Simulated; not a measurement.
# Metal on semiconductor: Si/CeO2/CoSi2, part 3 of 4

Is Si/CeO2/CoSi2 a contact for electrons or for holes? The semiconductor is Si diamond(111), undoped, with its far face capped by hydrogen, and the metal is CoSi2 fluorite(111), with CeO2 fluorite(111) between them (whole trilayers). After relaxation the nearest pair at the metal is Si–O at 1.70 Å, along the normal. The common net has a side of 3.868 Å, which strains the semiconductor by +0.0 %, the layer between by +0.2 % and the metal by +2.1 %, against typed lattice constants near PBE's. The first steps treat the bulk crystals alone.

PBE DFT, plane waves, PAW files (the session's first sound run).

So far. Step 4 (Relaxing the interfaces): The largest force component on a free atom ends at 0.0071 eV/Å. At one or more of this run's solves the program warned of density in the dipole ramp over its bound, where dipole, forces and levels can be off.

## (5) The contact's transmission, atomic planes in the barrier 9, gap between the electrodes 12.07 Å

This step: PBE DFT, plane waves, PAW files; ballistic transmission by layer matching between semi-infinite leads.

System of this step: Si/CeO2/CoSi2. The cell holds 57 atoms: 38 Si, 6 O, 3 Ce, 9 Co and 1 H. Its edges and angles: a = 3.868 Å, b = 3.868 Å, c = 96.484 Å, α = 90.0°, β = 90.0°, γ = 120.0°. Regions: left electrode, 20 atoms (20 Si); barrier, 9 atoms (6 O and 3 Ce); right electrode, 27 atoms (18 Si and 9 Co). Vacuum lies along c.

The semiconductor is one lead and the metal the other. The lead's open channels mark its band edges against the Fermi level.

input.yaml reads:

```yaml
crystal:
  lattice:
    - [3.868, 0.0, 0.0]
    - [-1.934, 3.3497862618, 0.0]
    - [0.0, 0.0, 96.4840524025]
  atoms:
    - { symbol: Si, position: [0.66666667, 0.33333333, 0.1606483104] }
    - { symbol: Si, position: [0.0, 0.0, 0.168831098] }
    - { symbol: Si, position: [0.0, 0.0, 0.1933794606] }
    - { symbol: Si, position: [0.33333333, 0.66666667, 0.2015622482] }
    - { symbol: Si, position: [0.33333333, 0.66666667, 0.2261106108] }
    - { symbol: Si, position: [0.66666667, 0.33333333, 0.2342933984] }
    - { symbol: Si, position: [0.66666667, 0.33333333, 0.258841761] }
    - { symbol: Si, position: [0.0, 0.0, 0.2670245485] }
    - { symbol: Si, position: [0.0, 0.0, 0.2915729112] }
    - { symbol: Si, position: [0.33333333, 0.66666667, 0.2997556987] }
    - { symbol: Si, position: [0.33333333, 0.66666667, 0.3243040614] }
    - { symbol: Si, position: [0.66666667, 0.33333333, 0.3324868489] }
    - { symbol: Si, position: [0.66666667, 0.33333333, 0.3570352116] }
    - { symbol: Si, position: [0.0, 0.0, 0.3652179991] }
    - { symbol: Si, position: [0.0, 0.0, 0.3897663618] }
    - { symbol: Si, position: [0.33333333, 0.66666667, 0.3979491493] }
    - { symbol: Si, position: [0.33333333, 0.66666667, 0.422497512] }
    - { symbol: Si, position: [0.66666667, 0.33333333, 0.4306802995] }
    - { symbol: Si, position: [0.66666667, 0.33333333, 0.4551984714] }
    - { symbol: Si, position: [0.0, 0.0, 0.4634362644] }
    - { symbol: O, position: [0.0, 0.0, 0.480906683] }
    - { symbol: Ce, position: [0.33333333, 0.66666667, 0.4943679288] }
    - { symbol: O, position: [0.66666667, 0.33333333, 0.5004080264] }
    - { symbol: O, position: [0.33333333, 0.66666667, 0.5176724953] }
    - { symbol: Ce, position: [0.66666667, 0.33333333, 0.5268068146] }
    - { symbol: O, position: [0.0, 0.0, 0.5354162715] }
    - { symbol: O, position: [0.66666667, 0.33333333, 0.5522858561] }
    - { symbol: Ce, position: [0.0, 0.0, 0.5591096244] }
    - { symbol: O, position: [0.33333333, 0.66666667, 0.5708991326] }
    - { symbol: Si, position: [0.33333333, 0.66666667, 0.5885654405] }
    - { symbol: Co, position: [0.66666667, 0.33333333, 0.5959153418] }
    - { symbol: Si, position: [0.0, 0.0, 0.6018023243] }
    - { symbol: Si, position: [0.66666667, 0.33333333, 0.6182296347] }
    - { symbol: Co, position: [0.0, 0.0, 0.625834478] }
    - { symbol: Si, position: [0.33333333, 0.66666667, 0.6334393213] }
    - { symbol: Si, position: [0.0, 0.0, 0.6498666317] }
    - { symbol: Co, position: [0.33333333, 0.66666667, 0.657471475] }
    - { symbol: Si, position: [0.66666667, 0.33333333, 0.6650763183] }
    - { symbol: Si, position: [0.33333333, 0.66666667, 0.6815036287] }
    - { symbol: Co, position: [0.66666667, 0.33333333, 0.689108472] }
    - { symbol: Si, position: [0.0, 0.0, 0.6967133153] }
    - { symbol: Si, position: [0.66666667, 0.33333333, 0.7131406257] }
    - { symbol: Co, position: [0.0, 0.0, 0.720745469] }
    - { symbol: Si, position: [0.33333333, 0.66666667, 0.7283503123] }
    - { symbol: Si, position: [0.0, 0.0, 0.7447776227] }
    - { symbol: Co, position: [0.33333333, 0.66666667, 0.752382466] }
    - { symbol: Si, position: [0.66666667, 0.33333333, 0.7599873093] }
    - { symbol: Si, position: [0.33333333, 0.66666667, 0.7764146197] }
    - { symbol: Co, position: [0.66666667, 0.33333333, 0.784019463] }
    - { symbol: Si, position: [0.0, 0.0, 0.7916243063] }
    - { symbol: Si, position: [0.66666667, 0.33333333, 0.8080516167] }
    - { symbol: Co, position: [0.0, 0.0, 0.81565646] }
    - { symbol: Si, position: [0.33333333, 0.66666667, 0.8232613033] }
    - { symbol: Si, position: [0.0, 0.0, 0.8396886137] }
    - { symbol: Co, position: [0.33333333, 0.66666667, 0.847293457] }
    - { symbol: Si, position: [0.66666667, 0.33333333, 0.8548983003] }
    - { symbol: H, position: [0.66666667, 0.33333333, 0.1451016997] }
kpoints:
  mp_grid: { grid: [8, 8, 1] }
scf:
  occupations: { method: fermi_dirac, width: 0.1 }
  max_iter: 150
hamiltonian:
  xc: pbe
efield:
  axis: 3
  dipole_correction: true
output:
  transmission:
    kmesh: [12, 12]
    e_range: [-2.5, 2.5]
    de: 0.05
    leads: [[8, 10], [42, 45]]
  dos: { projected: true, e_range: [-6, 5], de: 0.05 }
  write_potential: true
  write_density: true
  volumetric_format: npy
```

Run with:

```
$ dft run input.yaml --threads 8 --pin off --max-ram 24576MiB --backend cpu --events-out ev --progress --plain --runs-dir out
```

Numbers of over 12 decimals in the logs are rounded to 6 here.

Log:

```text
Ce: projections on atomic orbitals take those of the free atom [Kr 4d10] 4f1 5s2 5p6 5d1 6s2, of charge +0.00 (hamiltonian.pseudopotentials.projection_atoms); the dataset's partial waves leave at most 1.4e-5 of an orbital's norm unspanned inside its sphere
[...]
Crystal: 57 atoms, lattice volume = 1250.141 Å³
Basis set: ecut = 420 eV, 24659 PW (Γ)
Bands: 246, of which v1, the nominal top of the filled ones, is band 189 counted from 1 (188 counted from 0)
Symmetry: 6 space group operations
[...]
k-points: 10 of 64 (time reversal used)
[...]
SCF iter   1: F=—  HF=-93471.451885 eV  |F-HF|=—  |Δ(HF+E_count)|=         —  Δρ=4.91e-2  dr2=6.14e2  ethr=1.77e-3  p=-0.088 e·Å  D=-1.28e-2 V/Å  ΔV_dip=1.23 eV  dr2_dipole=1.83e2  V_vac-E_F(+/−)=4.87/3.63 eV  ⟨swp⟩=10.0  Hψ=13653  notcnv=0  defer=14
[...]
SCF iter  15: F=-93470.789523 eV  HF=-93470.789523 eV  |F-HF|=1.35e-7  |Δ(HF+E_count)|=   2.47e-8  Δρ=1.32e-6  dr2=7.44e-8  ethr=2.65e-11  p=-0.052 e·Å  D=-7.50e-3 V/Å  ΔV_dip=0.72 eV  dr2_dipole=3.30e-9  V_vac-E_F(+/−)=4.96/4.24 eV  ⟨swp⟩=19.2  Hψ=9351  notcnv=0
SCF 1 converged in 15 iterations: F = -93470.789523 eV  dr2 = 7.44e-8
[...]
transmission: 137 of 1311 steps passed
transmission: 265 of 1311 steps passed
[...]
transmission: 1311 of 1311 steps passed
WARN: The output density's exchange-correlation potential varies sharply where the density is thin. Do not read a vacuum level from v_tot or v_xc, or from such a field of the output density. On a cell that repeats whose density bears no net charge and no dipole along the vacuum's axis use v_es (v_loc + v_h of the components); under efield.dipole_correction with no amplitude use v_es + v_field, which holds any externa [...]
SCF converged after 15 iterations
Free energy (F): -93470.789523 eV
[...]
Internal energy: -93469.872499 eV  (E = F + TS)
E sigma→0 (E₀):  -93470.331011 eV
Entropy (-TS):   -0.917024 eV (-16.088 meV/atom)
Fermi energy:    5.698079 eV
Dipole field:    D = -0.007528 V/Å  (p = -0.052011 e·Å, saw-weighted, corrected)
Work function:   Φ+ = 4.9624 eV   Φ− = 4.2360 eV
[...]
--- Band table (eV; the first three rows and the last of 10) ---
  k-point 0: bands = [... 185 lower, 6.1178, 6.1384, 6.1573, 6.1658, 6.1891, 6.2137, 6.2330, 6.2330, ... 53 higher]
  k-point 1: bands = [... 185 lower, 6.0390, 6.0829, 6.0884, 6.0999, 6.1262, 6.1333, 6.1559, 6.1610, ... 53 higher]
  k-point 2: bands = [... 185 lower, 5.6030, 5.8258, 5.8975, 5.9053, 5.9413, 5.9922, 5.9949, 6.0204, ... 53 higher]
  k-point 9: bands = [... 185 lower, 5.0070, 5.1391, 5.2323, 5.2440, 5.2772, 5.2893, 5.7708, 5.8251, ... 53 higher]
--- Transmission ---
  basis      : 121 plane waves across, 69 finite elements along
  points     : 19, standing for a mesh of 12 x 12
  energies   : 101 from -2.500000 to 2.500000 eV about the Fermi level, 0.050000 eV apart; the leads are filled to 0.000000 eV, and channels, transmission and decay are at 0.000000 eV
  crystal 0  : Si2, at the sites [8, 10], period 3.1580 Å, over 31.58 Å; its Hamiltonian steps by up to 29.4 meV: too much for a lead, lay more layers or, if its atoms are ordered, name the step of that order
    offset         : up to 0.0000 Å between an atom of the period and one for which it stands
    channels       : 0.000000e0 a spin
    conductance    : none, the energies end too early or step too widely for 300 K: set another output.transmission.e_range or a lower de, or, where they end at an eighth of basis.ecutwfc, a higher one
    slowest decay  : 0.0962 /Å at (0.0000, 0.0000)
  crystal 1  : Si2Co1, at the sites [42, 45], period 3.0525 Å, over 25.44 Å; its Hamiltonian steps by up to 14.5 meV
[...]
channels       : 1.270833e0 a spin
[...]
slowest decay  : 0.0688 /Å at (0.4167, 0.0833)
  junction   : crystal 0 to crystal 1, 30.50 to 68.01 Å
    transmission   : 0.000000e0 a spin
[...]
```

Wall time 4.6 min (8 threads of Arm Neoverse V2, shared host); peak memory 11 GiB; 34 min of CPU time.

This run has no spin polarisation, although Ce and Co can carry a moment.

This step gave:

```yaml
free_energy: -93470.7895 eV
fermi_energy: 5.698 eV
level_to_which_the_leads_are_filled: 0 eV from the Fermi level
transmission_at_the_fermi_level_a_spin_zone_mean: 0
channels_of_the_lower_lead: 0
channels_of_the_upper_lead: 1.271
potential_step_in_the_lower_lead: 29.4 meV
potential_step_in_the_upper_lead: 14.5 meV
work_function_upper_face: 4.962 eV
work_function_lower_face: 4.236 eV
dipole_moment: -0.05201 e·Å
dipole_field: -0.007528 V/Å
```

One spin. The transmission, zone mean by energy, zero at the Fermi level:

```
energy (eV)  transmission, zone mean
      -2.50                   1.6e-4
      -2.35                   8.1e-5
      -2.15                   3.0e-5
      -2.00                   2.5e-5
      -1.80                   1.9e-5
      -1.65                   1.8e-5
      -1.45                   9.3e-6
      -1.30                   5.6e-6
      -1.10                   2.8e-6
      -0.95                   1.5e-6
      -0.80                   9.9e-7
      -0.60                   4.2e-7
      -0.45                  6.7e-11
      -0.25                        0
      -0.10                        0
       0.00                        0
       0.10                        0
       0.25                        0
       0.40                   0.0352
       0.45                   0.0281
       0.60                   0.0511
       0.70                   0.0175
       0.80                   2.5e-4
       0.85                   0.0381
       0.95                   7.3e-4
       1.10                   2.6e-4
       1.30                   2.9e-4
       1.45                   1.7e-4
       1.65                   1.8e-4
       1.80                   1.3e-4
       2.00                   1.2e-4
       2.15                   2.8e-4
       2.35                  0.00206
       2.50                   0.0164
```

One spin. The open channels, zone mean by energy, zero at the Fermi level:

```
energy (eV)  lower lead  upper lead
     -2.400        1.63        1.15
     -2.200        1.59        1.44
     -2.000        1.47        1.55
     -1.800        1.34        2.10
     -1.600        1.02        1.79
     -1.400       0.771        1.24
     -1.200       0.646        1.72
     -1.000       0.312        1.63
     -0.800       0.271        1.67
     -0.600       0.146        1.94
     -0.400           0        1.79
     -0.200           0        1.60
      0.000           0        1.27
      0.200      0.0417        1.23
      0.400       0.208       0.979
      0.600       0.333       0.986
      0.800       0.583       0.681
      1.000       0.833       0.597
      1.200        1.07       0.639
      1.400        1.40       0.569
      1.600        1.99       0.965
      1.800        2.15       0.965
      2.000        2.28        1.22
      2.200        1.99        1.64
      2.400        1.78        1.83
```

Projected DOS an atom over height of the atomic layer and energy from the Fermi level. Layers: H Si Si Si Si Si Si Si Si Si Si Si Si Si Si Si Si Si Si Si Si O Ce O O Ce O O Ce O Si Co Si Si Co Si Si Co Si Si Co Si Si Co Si Si Co Si Si Co Si Si Co Si Si Co Si; projections on atoms miss part of the total, and the computed bands can run out at the top of the range; a column is the mean of 4 neighbouring layers, the last of those left over.

Ten even steps from '0' (0.00 states/eV) to '9' (5.91 states/eV), each cell a mean:
```
000000000000000
011110000000000
000100000000001
000000100000000
000003540000000
000009890000000
000001010000001
000000000111111
000000001111110
000000011121130
000000022242240
011110011121121
011110000010011
111110100010011
011110300010010
000011201111110
001111211111110
100002211000000
000001200000000
000001100000000
000002110000000
000001010000000
```
Columns: height of the atomic layer (Å) from 16.1 to 82.5 (not evenly spaced); rows upwards: energy from the Fermi level (eV) from -6 to 2.45.

The semiconductor's channels close between -0.45 and +0.20 eV. In the worse lead the potential repeats within 29 meV, which the program flags as too much for a lead, so the lead is short or a field runs through it.

(Continued in part 4 of 4.)

[Logs are printed without paths, hosts, clocks, repeated set-up lines and the standing remarks that a program may print on its own settings, such as how far it seeks lower states.]

[Hosts, paths, dates, database ids (printed as entryN), source tags and the programs' standing remarks are cut or masked in the printed files.]
